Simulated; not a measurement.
# Calculated records

```
! title: Simulated STM of W(310)
! method: plane-wave DFT, PBE-D3(BJ), built-in PAW; Tersoff-Hamann images (and 1 further level or step)
! program: unnamed code
! settings of one run: cutoff 420 eV, 20×12×1 k-mesh, Fermi-Dirac occupations, smearing width 0.05 eV, surface W(310), biases (-0.3, -1, -2, 0.3, 1, 2) V, heights (3, 4.5) Å, PAW set soft 2
! cost: 4 runs, 9.1 min in all on 4 threads of AMD EPYC 7B13 (Zen 3), shared host (the runs of this entry)
! notes: The program’s warnings: dispersion switch in reach and xc potential rough in thin density. The in-plane cell was held at the value typed in, not relaxed. Spin-orbit coupling is left out, which matters for the bands of elements this heavy.
! work function: 4.10 eV
! filled states, sample bias -0.3 V, setpoint the mean density at 3 Å: corrugation 0.62 Å, highest 1.6 Å off the nearest upper atom (W)
! filled states, sample bias -0.3 V, setpoint the mean density at 4.5 Å: corrugation 0.33 Å, highest 1.3 Å off the nearest upper atom (W)
! filled states, sample bias -1 V, setpoint the mean density at 3 Å: corrugation 0.46 Å, highest 1.6 Å off the nearest upper atom (W)
! filled states, sample bias -1 V, setpoint the mean density at 4.5 Å: corrugation 0.23 Å, highest 1.3 Å off the nearest upper atom (W)
! filled states, sample bias -2 V, setpoint the mean density at 3 Å: corrugation 0.43 Å, highest 1.6 Å off the nearest upper atom (W)
! filled states, sample bias -2 V, setpoint the mean density at 4.5 Å: corrugation 0.21 Å, highest 1.6 Å off the nearest upper atom (W)
! empty states, sample bias +0.3 V, setpoint the mean density at 3 Å: corrugation 0.49 Å, highest over W
! empty states, sample bias +0.3 V, setpoint the mean density at 4.5 Å: corrugation 0.20 Å, highest over W
! empty states, sample bias +1 V, setpoint the mean density at 3 Å: corrugation 0.94 Å, highest over W
! empty states, sample bias +1 V, setpoint the mean density at 4.5 Å: corrugation 0.51 Å, highest over W
! empty states, sample bias +2 V, setpoint the mean density at 3 Å: corrugation 1.1 Å, highest over W
! empty states, sample bias +2 V, setpoint the mean density at 4.5 Å: corrugation 0.55 Å, highest over W
CELL_PARAMETERS angstrom
3.16000 0.00000 0.00000
-1.58000 4.99640 0.00000
0.00000 0.00000 25.99352
ATOMIC_POSITIONS crystal
W 0.90000 0.80000 0.32700
W 0.20000 0.40000 0.36545
W 0.50000 0.00000 0.40389
W 0.79866 0.59743 0.44128
W 0.09789 0.19601 0.48050
W 0.39894 0.79812 0.51888
W 0.69949 0.39944 0.55670
W 0.99734 0.99512 0.59622
W 0.29567 0.59222 0.63480
W 0.60420 0.20977 0.66566
```

[Logs are printed without paths, hosts, clocks, repeated set-up lines and the standing remarks that a program may print on its own settings, such as how far it seeks lower states.]

[Hosts, paths, dates, database ids (printed as entryN), source tags and the programs' standing remarks are cut or masked in the printed files.]
